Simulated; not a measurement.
# Si on V(100): change of the work function

How does Si on the top site change the work function of V(100) as the layer fills?

Program: an electronic-structure code. Level of theory: plane-wave DFT, PBE, built-in PAW, in the first sound run; inputs show where later runs differ. Results are calculated unless marked as measured.

## (1) Starting point

The cell holds 5 atoms: 5 V. Its edges and angles: a = 3.020 Å, b = 3.020 Å, c = 24.040 Å, α = 90.0°, β = 90.0°, γ = 90.0°. Vacuum lies along c.

## (2) The clean slab

The bare slab comes first, as the zero from which every change is counted. The two lowest layers are held at bulk places and the upper ones relax. The dipole correction removes the false field that a one-sided slab makes across the periodic vacuum, so each face gets a flat vacuum level of its own.

The input, input.yaml:

```yaml
crystal:
  lattice:
    - [3.02, 0.0, 0.0]
    - [0.0, 3.02, 0.0]
    - [0.0, 0.0, 24.04]
  atoms:
    - { symbol: V, position: [0.0, 0.0, 0.3743760399] }
    - { symbol: V, position: [0.5, 0.5, 0.43718802] }
    - { symbol: V, position: [0.0, 0.0, 0.5] }
    - { symbol: V, position: [0.5, 0.5, 0.56281198] }
    - { symbol: V, position: [0.0, 0.0, 0.6256239601] }
kpoints:
  mp_grid: { grid: [10, 10, 1] }
hamiltonian:
  xc: pbe
scf:
  occupations: { method: fermi_dirac, width: 0.1 }
  convergence: { dr2_threshold: 1.0e-08 }
efield:
  axis: 3
  dipole_correction: true
  ramp_position: 0.97
  ramp_width: 0.06
relax:
  f_tol: 0.02
  max_steps: 60
  constraints: [{ sites: [0, 1] }]
output:
  write_potential: true
  write_density: true
  volumetric_format: npy
```

Run with:

```sh
dft run input.yaml --threads 4 --pin off --max-ram 12288MiB --backend cpu --events-out ev --progress --plain --runs-dir out
```

Numbers of over 12 decimals in the logs are rounded to 6 here.

Log:

```text
Engine: dft, aarch64-unknown-linux-gnu
Pseudopotentials: kind: paw
Pseudopotential: V, paw, valence charge 13, recommended cutoff 420 eV (normal), V.paw
Functional definition: PBE
  parameter kappa = 0.804
  parameter beta = 0.066725
  exchange = pbe_x(kappa = kappa, mu = beta*pi^2/3)
  correlation = pbe_c(beta = beta)
Crystal: 5 atoms, lattice volume = 219.254 Å³
Basis set: ecut = 420 eV, 4241 PW (Γ), exchange–correlation on 48×48×324 points (8 copies of the dense FFT grid, shifted against one another)
Bands: 39, of which v1, the nominal top of the filled ones, is band 33 counted from 1 (32 counted from 0)
Symmetry: 8 space group operations
k-points: 21 of 100
Non-local potential: V, projectors of the file, l = 0: 3, l = 1: 2, l = 2: 3, l = 3: 1
PAW form: soft (Blöchl's): semilocal exchange-correlation on the pseudo side does not see the compensation charge
PAW one-centre angular grid: V, 590 points (default); XC on 64 Gauss nodes
Initial density: superposition of atomic densities (neutral atoms: chi_scale 0, normalization atom), corrected by the library's trained network
Initial wavefunctions: pseudopotential atomic-orbital guess
Functional: x = pbe(κ = 0.804, μ = 0.219515), c = pbe(β = 0.066725)
SCF iter   1: F=—  HF=-14559.130738 eV  |F-HF|=—  |Δ(HF+E_count)|=         —  Δρ=6.90e-3  dr2=9.49e-2  ethr=1.77e-3  p=0.000 e·Å  D=2.72e-13 V/Å  ΔV_dip=-0.00 eV  dr2_dipole=1.01e-6  V_vac-E_F(+/−)=3.85/3.85 eV  ⟨swp⟩=7.8  Hψ=3439  notcnv=0
efield: sawtooth ramp at fractional position 0.9700 (set: `efield.ramp_position`, or a place that a band, a saddle search or an elastic batch's reference lends), width 0.0600; the density the first Hamiltonian is built on has a dipole p = 0.000 e·Å; the dipole correction subtracts the counter field D = 2.72e-13 V/Å, which shifts the + side's vacuum level by -0.00 eV against the − side's; the planar-averaged density in the ramp window peaks in size at 2.6e-5 e/Å³
preconditioner: auto → LDOS  [metal: Δε(μ)=0.024 eV  Ē_g=2.393 eV  σ=0.100 eV  W_gap=0.06  n_scr=44 (ndim 8)  ℏωp=12.5 eV  f_vac=0.599  D(μ)=7.81/eV (n_scr^D=62)  β→1.0]
SCF iter   2: F=—  HF=-14559.130802 eV  |F-HF|=—  |Δ(HF+E_count)|=   6.33e-5  Δρ=4.89e-3  dr2=4.38e-2  ethr=1.46e-4  p=-0.000 e·Å  D=-2.65e-5 V/Å  ΔV_dip=0.00 eV  dr2_dipole=1.05e-6  V_vac-E_F(+/−)=3.78/3.78 eV  ⟨swp⟩=3.0  Hψ=1998  notcnv=0
SCF iter   3: F=—  HF=-14559.124895 eV  |F-HF|=—  |Δ(HF+E_count)|=   5.91e-3  Δρ=1.30e-3  dr2=6.98e-3  ethr=6.74e-5  p=-0.000 e·Å  D=-1.39e-5 V/Å  ΔV_dip=0.00 eV  dr2_dipole=1.50e-7  V_vac-E_F(+/−)=3.79/3.79 eV  ⟨swp⟩=2.0  Hψ=1175  notcnv=0
SCF iter   4: F=—  HF=-14559.124922 eV  |F-HF|=—  |Δ(HF+E_count)|=   2.75e-5  Δρ=3.34e-4  dr2=2.82e-4  ethr=1.07e-5  p=-0.000 e·Å  D=-3.69e-6 V/Å  ΔV_dip=0.00 eV  dr2_dipole=4.47e-10  V_vac-E_F(+/−)=3.81/3.81 eV  ⟨swp⟩=1.8  Hψ=903  notcnv=0
SCF iter   5: F=—  HF=-14559.124934 eV  |F-HF|=—  |Δ(HF+E_count)|=   1.17e-5  Δρ=9.96e-5  dr2=7.09e-5  ethr=4.35e-7  p=-0.000 e·Å  D=-3.11e-6 V/Å  ΔV_dip=0.00 eV  dr2_dipole=8.30e-12  V_vac-E_F(+/−)=3.82/3.82 eV  ⟨swp⟩=2.6  Hψ=1424  notcnv=0
SCF iter   6: F=—  HF=-14559.124981 eV  |F-HF|=—  |Δ(HF+E_count)|=   4.66e-5  Δρ=6.07e-5  dr2=1.89e-5  ethr=1.09e-7  p=-0.000 e·Å  D=-1.04e-6 V/Å  ΔV_dip=0.00 eV  dr2_dipole=2.59e-12  V_vac-E_F(+/−)=3.83/3.83 eV  ⟨swp⟩=2.1  Hψ=1071  notcnv=0
SCF iter   7: F=—  HF=-14559.124982 eV  |F-HF|=—  |Δ(HF+E_count)|=   1.22e-6  Δρ=1.52e-5  dr2=1.58e-6  ethr=2.91e-8  p=-0.000 e·Å  D=-4.22e-7 V/Å  ΔV_dip=0.00 eV  dr2_dipole=7.08e-11  V_vac-E_F(+/−)=3.84/3.84 eV  ⟨swp⟩=2.1  Hψ=1086  notcnv=0
SCF iter   8: F=—  HF=-14559.125131 eV  |F-HF|=—  |Δ(HF+E_count)|=   1.50e-4  Δρ=1.20e-5  dr2=3.21e-7  ethr=2.43e-9  p=0.000 e·Å  D=1.34e-8 V/Å  ΔV_dip=-0.00 eV  dr2_dipole=1.20e-11  V_vac-E_F(+/−)=3.84/3.84 eV  ⟨swp⟩=2.5  Hψ=1301  notcnv=0
SCF iter   9: F=—  HF=-14559.125131 eV  |F-HF|=—  |Δ(HF+E_count)|=   1.15e-8  Δρ=2.94e-6  dr2=2.82e-8  ethr=4.94e-10  p=0.000 e·Å  D=2.16e-8 V/Å  ΔV_dip=-0.00 eV  dr2_dipole=4.52e-13  V_vac-E_F(+/−)=3.84/3.84 eV  ⟨swp⟩=2.8  Hψ=1579  notcnv=0
SCF iter  10: F=-14559.125131 eV  HF=-14559.125131 eV  |F-HF|=2.75e-9  |Δ(HF+E_count)|=   3.78e-8  Δρ=1.17e-6  dr2=4.41e-9  ethr=1.54e-11  p=0.000 e·Å  D=2.81e-10 V/Å  ΔV_dip=-0.00 eV  dr2_dipole=1.50e-12  V_vac-E_F(+/−)=3.84/3.84 eV  ⟨swp⟩=10.0  Hψ=5429  notcnv=0
SCF 1 converged in 10 iterations: F = -14559.125131 eV  dr2 = 4.41e-9
  greatest PAW one-centre occupation: 1.000 electrons in one spin orbital (limit 2), on the V atom at site 3 (counted from 0), in its partial waves of l = 0
relax step   1: F+E_penalty+E_count = -14559.12513144 eV  Δ(F+E_penalty+E_count) = +0.000e0 eV  max|allowed force component| = 1.202e0 eV/Å  Δτ_max = 0.0000 Å  (10 SCF iters, accepted)
Initial density: handed on by an earlier stage of this run
Initial wavefunctions: those handed on with the density
SCF iter   1: F=—  HF=-14559.441179 eV  |F-HF|=—  |Δ(HF+E_count)|=         —  Δρ=2.35e-2  dr2=3.48e0  ethr=3.10e-3  p=-0.000 e·Å  D=-2.09e-7 V/Å  ΔV_dip=0.00 eV  dr2_dipole=1.40e-3  V_vac-E_F(+/−)=3.91/3.91 eV  ⟨swp⟩=4.0  Hψ=2039  notcnv=0
efield: sawtooth ramp at fractional position 0.9700 (set: `efield.ramp_position`, or a place that a band, a saddle search or an elastic batch's reference lends), width 0.0600; the density the first Hamiltonian is built on has a dipole p = -0.000 e·Å; the dipole correction subtracts the counter field D = -2.09e-7 V/Å, which shifts the + side's vacuum level by +0.00 eV against the − side's; the planar-averaged density in the ramp window peaks in size at 4.3e-6 e/Å³
preconditioner: auto → LDOS  [metal: Δε(μ)=0.058 eV  Ē_g=2.550 eV  σ=0.100 eV  W_gap=0.14  n_scr=44 (ndim 8)  ℏωp=12.5 eV  f_vac=0.606  D(μ)=6.22/eV (n_scr^D=44)  β→1.0]
SCF iter   2: F=—  HF=-14559.425719 eV  |F-HF|=—  |Δ(HF+E_count)|=   1.55e-2  Δρ=2.54e-2  dr2=4.36e0  ethr=3.10e-3  p=0.031 e·Å  D=2.54e-2 V/Å  ΔV_dip=-0.61 eV  dr2_dipole=6.38e-1  V_vac-E_F(+/−)=3.26/3.87 eV  ⟨swp⟩=2.7  Hψ=1367  notcnv=0
SCF iter   3: F=—  HF=-14559.274074 eV  |F-HF|=—  |Δ(HF+E_count)|=   1.52e-1  Δρ=2.16e-3  dr2=3.70e-2  ethr=3.10e-3  p=0.011 e·Å  D=9.08e-3 V/Å  ΔV_dip=-0.22 eV  dr2_dipole=1.36e-2  V_vac-E_F(+/−)=3.64/3.86 eV  ⟨swp⟩=2.1  Hψ=1156  notcnv=0
SCF iter   4: F=—  HF=-14559.273724 eV  |F-HF|=—  |Δ(HF+E_count)|=   3.50e-4  Δρ=1.82e-3  dr2=1.94e-2  ethr=5.69e-5  p=0.008 e·Å  D=6.58e-3 V/Å  ΔV_dip=-0.16 eV  dr2_dipole=5.61e-3  V_vac-E_F(+/−)=3.69/3.85 eV  ⟨swp⟩=3.0  Hψ=1589  notcnv=0
[...]
SCF iter   6: F=—  HF=-14559.285840 eV  |F-HF|=—  |Δ(HF+E_count)|=   5.20e-7  Δρ=1.10e-4  dr2=4.22e-5  ethr=3.16e-7  p=0.007 e·Å  D=5.42e-3 V/Å  ΔV_dip=-0.13 eV  dr2_dipole=2.68e-6  V_vac-E_F(+/−)=3.70/3.83 eV  ⟨swp⟩=2.0  Hψ=1079  notcnv=0
SCF iter   7: F=—  HF=-14559.285838 eV  |F-HF|=—  |Δ(HF+E_count)|=   2.25e-6  Δρ=2.27e-5  dr2=2.46e-6  ethr=6.49e-8  p=0.006 e·Å  D=5.27e-3 V/Å  ΔV_dip=-0.13 eV  dr2_dipole=1.10e-7  V_vac-E_F(+/−)=3.71/3.83 eV  ⟨swp⟩=2.0  Hψ=1051  notcnv=0
SCF iter   8: F=—  HF=-14559.285997 eV  |F-HF|=—  |Δ(HF+E_count)|=   1.59e-4  Δρ=1.15e-5  dr2=5.36e-7  ethr=3.79e-9  p=0.006 e·Å  D=5.13e-3 V/Å  ΔV_dip=-0.12 eV  dr2_dipole=3.49e-9  V_vac-E_F(+/−)=3.71/3.83 eV  ⟨swp⟩=2.2  Hψ=1172  notcnv=0
SCF iter   9: F=—  HF=-14559.285997 eV  |F-HF|=—  |Δ(HF+E_count)|=   5.58e-8  Δρ=4.81e-6  dr2=7.86e-8  ethr=8.25e-10  p=0.006 e·Å  D=5.08e-3 V/Å  ΔV_dip=-0.12 eV  dr2_dipole=2.75e-9  V_vac-E_F(+/−)=3.71/3.83 eV  ⟨swp⟩=2.1  Hψ=1134  notcnv=0
SCF iter  10: F=—  HF=-14559.285997 eV  |F-HF|=—  |Δ(HF+E_count)|=   7.16e-9  Δρ=2.23e-6  dr2=2.04e-8  ethr=1.21e-10  p=0.006 e·Å  D=5.06e-3 V/Å  ΔV_dip=-0.12 eV  dr2_dipole=2.37e-10  V_vac-E_F(+/−)=3.71/3.83 eV  ⟨swp⟩=2.3  Hψ=1188  notcnv=0
SCF iter  11: F=-14559.285997 eV  HF=-14559.285997 eV  |F-HF|=3.62e-10  |Δ(HF+E_count)|=   2.52e-9  Δρ=4.00e-7  dr2=7.10e-10  ethr=1.54e-11  p=0.006 e·Å  D=5.06e-3 V/Å  ΔV_dip=-0.12 eV  dr2_dipole=2.38e-10  V_vac-E_F(+/−)=3.71/3.83 eV  ⟨swp⟩=9.5  Hψ=5249  notcnv=0
SCF 3 converged in 11 iterations: F = -14559.285997 eV  dr2 = 7.10e-10
relax step   3: F+E_penalty+E_count = -14559.28599706 eV  Δ(F+E_penalty+E_count) = -1.296e-2 eV  max|allowed force component| = 3.842e-2 eV/Å  Δτ_max = 0.0751 Å  (11 SCF iters, accepted)
SCF iter   1: F=—  HF=-14559.286344 eV  |F-HF|=—  |Δ(HF+E_count)|=         —  Δρ=1.15e-3  dr2=1.20e-2  ethr=7.85e-5  p=0.006 e·Å  D=5.06e-3 V/Å  ΔV_dip=-0.12 eV  dr2_dipole=6.20e-4  V_vac-E_F(+/−)=3.71/3.83 eV  ⟨swp⟩=2.0  Hψ=1375  notcnv=0
efield: sawtooth ramp at fractional position 0.9700 (set: `efield.ramp_position`, or a place that a band, a saddle search or an elastic batch's reference lends), width 0.0600; the density the first Hamiltonian is built on has a dipole p = 0.006 e·Å; the dipole correction subtracts the counter field D = 5.06e-3 V/Å, which shifts the + side's vacuum level by -0.12 eV against the − side's; the planar-averaged density in the ramp window peaks in size at 4.9e-6 e/Å³
preconditioner: auto → LDOS  [metal: Δε(μ)=0.023 eV  Ē_g=2.496 eV  σ=0.100 eV  W_gap=0.06  n_scr=44 (ndim 8)  ℏωp=12.5 eV  f_vac=0.609  D(μ)=6.61/eV (n_scr^D=52)  β→1.0]
SCF iter   2: F=—  HF=-14559.286181 eV  |F-HF|=—  |Δ(HF+E_count)|=   1.63e-4  Δρ=1.03e-3  dr2=8.02e-3  ethr=1.85e-5  p=0.005 e·Å  D=4.44e-3 V/Å  ΔV_dip=-0.11 eV  dr2_dipole=4.34e-4  V_vac-E_F(+/−)=3.73/3.83 eV  ⟨swp⟩=1.2  Hψ=993  notcnv=0
SCF iter   3: F=—  HF=-14559.285985 eV  |F-HF|=—  |Δ(HF+E_count)|=   1.96e-4  Δρ=9.61e-5  dr2=3.07e-5  ethr=1.23e-5  p=0.006 e·Å  D=4.83e-3 V/Å  ΔV_dip=-0.12 eV  dr2_dipole=1.43e-6  V_vac-E_F(+/−)=3.72/3.83 eV  ⟨swp⟩=2.0  Hψ=887  notcnv=0
SCF iter   4: F=—  HF=-14559.285974 eV  |F-HF|=—  |Δ(HF+E_count)|=   1.16e-5  Δρ=4.43e-5  dr2=9.08e-6  ethr=4.73e-8  p=0.006 e·Å  D=4.91e-3 V/Å  ΔV_dip=-0.12 eV  dr2_dipole=2.32e-6  V_vac-E_F(+/−)=3.71/3.83 eV  ⟨swp⟩=3.0  Hψ=1491  notcnv=0
SCF iter   5: F=—  HF=-14559.286112 eV  |F-HF|=—  |Δ(HF+E_count)|=   1.38e-4  Δρ=1.58e-5  dr2=1.28e-6  ethr=1.40e-8  p=0.006 e·Å  D=4.95e-3 V/Å  ΔV_dip=-0.12 eV  dr2_dipole=2.46e-7  V_vac-E_F(+/−)=3.71/3.83 eV  ⟨swp⟩=1.8  Hψ=895  notcnv=0
SCF iter   6: F=—  HF=-14559.286112 eV  |F-HF|=—  |Δ(HF+E_count)|=   2.02e-7  Δρ=2.32e-6  dr2=3.74e-8  ethr=1.96e-9  p=0.006 e·Å  D=4.99e-3 V/Å  ΔV_dip=-0.12 eV  dr2_dipole=9.97e-9  V_vac-E_F(+/−)=3.71/3.83 eV  ⟨swp⟩=2.0  Hψ=1046  notcnv=0
SCF iter   7: F=-14559.286112 eV  HF=-14559.286112 eV  |F-HF|=2.26e-9  |Δ(HF+E_count)|=   1.89e-8  Δρ=1.68e-6  dr2=8.00e-9  ethr=1.54e-11  p=0.006 e·Å  D=5.00e-3 V/Å  ΔV_dip=-0.12 eV  dr2_dipole=1.79e-10  V_vac-E_F(+/−)=3.71/3.83 eV  ⟨swp⟩=10.6  Hψ=5846  notcnv=0
SCF 4 converged in 7 iterations: F = -14559.286112 eV  dr2 = 8.00e-9
relax step   4: F+E_penalty+E_count = -14559.28611194 eV  Δ(F+E_penalty+E_count) = -1.149e-4 eV  max|allowed force component| = 5.398e-3 eV/Å  Δτ_max = 0.0083 Å  (7 SCF iters, accepted)
NSCF: frozen V_eff on 21 k-points
the band table was solved once a step of the walk had ended and its energy, with any forces and stress, was formed, with the checks that follow a solve (3658 applications of the Hamiltonian). They found nothing against the state; the energy, forces and stress were not computed again (output.eigenvalues in the input reference)
WARN: The output density's exchange-correlation potential varies sharply where the density is thin. Do not read a vacuum level from v_tot or v_xc, or from such a field of the output density. On a cell that repeats whose density bears no net charge and no dipole along the vacuum's axis use v_es (v_loc + v_h of the components); under efield.dipole_correction with no amplitude use v_es + v_field, which holds any externa [...]
SCF converged after 7 iterations
Free energy (F): -14559.286112 eV
Harris-Foulkes:  -14559.286112 eV  (|F-HF|=2.26e-9)
Internal energy: -14559.060993 eV  (E = F + TS)
E sigma→0 (E₀):  -14559.173552 eV
Entropy (-TS):   -0.225119 eV (-45.024 meV/atom)
Fermi energy:    2.667795 eV
Dipole field:    D = 0.005022 V/Å  (p = 0.006085 e·Å, saw-weighted, corrected)
Work function:   Φ+ = 3.7120 eV   Φ− = 3.8327 eV
Levels:          The Fermi level and band energies are counted from a zero that moves with the ramp; work functions are not
--- Per-component energies (eV) ---
  E_band       = -1636.382248
  E_kinetic    = 1673.473784
  E_local      = -86789.083057  (includes V_loc(G=0)·N_el)
  E_nonlocal   = -223.906236
  E_hartree    = 42756.852484
  E_xc         = -647.392401
  E_vxc        = -820.252230  (∫ρ·V_xc dr)
  E_paw        = -5564.663105  (= ΣΔE_a)
  E_vpaw       = -990.332070  (= ΣTr[D̂ρ^β])
  E_aug_tail   = 0.001344  (compensation charges beyond the density's cutoff)
  E_efield     = 0.000015  (sawtooth field / dipole correction)
  E_vefield    = 0.022072  (∫n·V_field dr)
  E_ewald      = 34235.656179
  E_smearing   = -0.225119  (= −TS)
  E_closure    = -0.000000  (closes the sum)
  Σ components = -14559.286112   (vs F -14559.286112, Δ=0.00e0)
--- Forces (eV/Å), atoms counted from 1 ---
  atom   1  V      0.00000000    -0.00000000     1.20157756
  atom   2  V     -0.00000000    -0.00000000    -1.19869953
  atom   3  V      0.00000000     0.00000000     0.00337291
  atom   4  V     -0.00000000    -0.00000000    -0.00539850
  atom   5  V     -0.00000000    -0.00000000    -0.00085125
  max |Σ_I F_I| component: 1.19e-6 eV/Å
--- Band table (eV; the first three rows and the last of 21) ---
  k-point 0: bands = [... 29 lower, 2.7642, 2.8428, 2.9122, 2.9122, 3.0681, 3.0681, 3.2996, 3.2996, ... 2 higher]
  k-point 1: bands = [... 29 lower, 2.5646, 2.6944, 2.7328, 2.9308, 3.0028, 3.1290, 3.1398, 3.3825, ... 2 higher]
  k-point 2: bands = [... 29 lower, 2.2792, 2.3324, 2.5723, 2.7740, 2.9732, 2.9891, 3.4621, 3.7544, ... 2 higher]
  k-point 20: bands = [... 29 lower, 1.7035, 1.7035, 2.4436, 2.4436, 4.1965, 4.2300, 4.3782, 4.3782, ... 2 higher]
--- Relaxed structure (4 steps of the walk, 4 accepted, 0 SCFs on fresh bases) ---
  F+E_penalty+E_count = -14559.28611194 eV   max|allowed force component| = 5.398e-3 eV/Å
  atoms:
    - { symbol: V, position: [0.0, 0.0, 0.3743760399] }
    - { symbol: V, position: [0.500000, 0.500000, 0.437188] }
    - { symbol: V, position: [-2.8622580214645388e-18, 0, 0.498149] }
    - { symbol: V, position: [0.500000, 0.500000, 0.561616] }
    - { symbol: V, position: [-1.7008497573373328e-17, 0.0, 0.614627] }
```

The job ended after 18 s (4 threads of Arm Neoverse V2, shared host; peak memory 0.58 GiB).

This run has no spin polarisation, although V can carry a moment.

Relaxation path:

```tsv
step	energy less that of the first step (eV)	largest force component (eV/Å)
1	0.0000	1.2016
2	-0.1479	0.3530
3	-0.1609	0.0384
4	-0.1610	0.0054
```

The run keeps the 8 symmetry operations that it works with, so distortions that break them were not tested.

The atoms that moved most (Å):

```tsv
atom	dx	dy	dz	length
V5	0.000	0.000	-0.264	0.264
V3	0.000	0.000	-0.044	0.044
V4	0.000	0.000	-0.029	0.029
```

Final coordinates:

```xyz
5
Lattice="3.0200 0.0000 0.0000 0.0000 3.0200 0.0000 0.0000 0.0000 24.0400" Properties=species:S:1:pos:R:3
V     0.0000    0.0000    9.0000
V     1.5100    1.5100   10.5100
V     0.0000    0.0000   11.9755
V     1.5100    1.5100   13.5013
V     0.0000    0.0000   14.7756
```

Numbers from this step:

- energy at zero smearing: -14559.1736 eV
- work function, upper face: 3.712 eV
- work function, lower face: 3.833 eV
- dipole along the normal: 0.006085 e·Å
- step between the vacuum levels: -0.1207 eV

Running mean over 1.51 Å of the planar mean; the ramp of the sawtooth is left out. The electron's electrostatic potential energy less the Fermi level by z:

```tsv
z (Å)	electron's electrostatic potential energy less the Fermi level (eV)
3.0	3.83
3.5	3.83
4.0	3.83
4.5	3.83
5.0	3.82
5.5	3.80
6.0	3.75
6.5	3.59
7.0	3.14
7.5	1.85
8.0	-1.26
8.5	-4.91
9.0	-7.39
9.5	-7.87
10.0	-7.82
10.5	-7.90
11.0	-8.10
11.5	-8.13
12.0	-7.94
12.5	-7.74
13.0	-7.82
13.5	-8.68
14.0	-9.45
14.5	-9.22
15.0	-6.97
15.5	-3.27
16.0	0.380
16.5	2.59
17.0	3.32
17.5	3.58
18.0	3.67
18.5	3.70
19.0	3.71
19.5	3.71
20.0	3.71
20.5	3.71
21.0	3.71
```

The relaxation took 4 steps and lowered the energy by 0.16 eV; the largest force on the free atoms ends at 0.0054 eV/Å.

The work function of the upper face is 3.71 eV.

[end of part 1 of 5]

[Logs are printed without paths, hosts, clocks, repeated set-up lines and the standing remarks that a program may print on its own settings, such as how far it seeks lower states.]

[Hosts, paths, dates, database ids (printed as entryN), source tags and the programs' standing remarks are cut or masked in the printed files.]

[Maps of the electrostatic potential energy from the program leave out the sawtooth potential of an applied field or a dipole correction, so their vacuum need not be flat; planar profiles and work functions include it.]
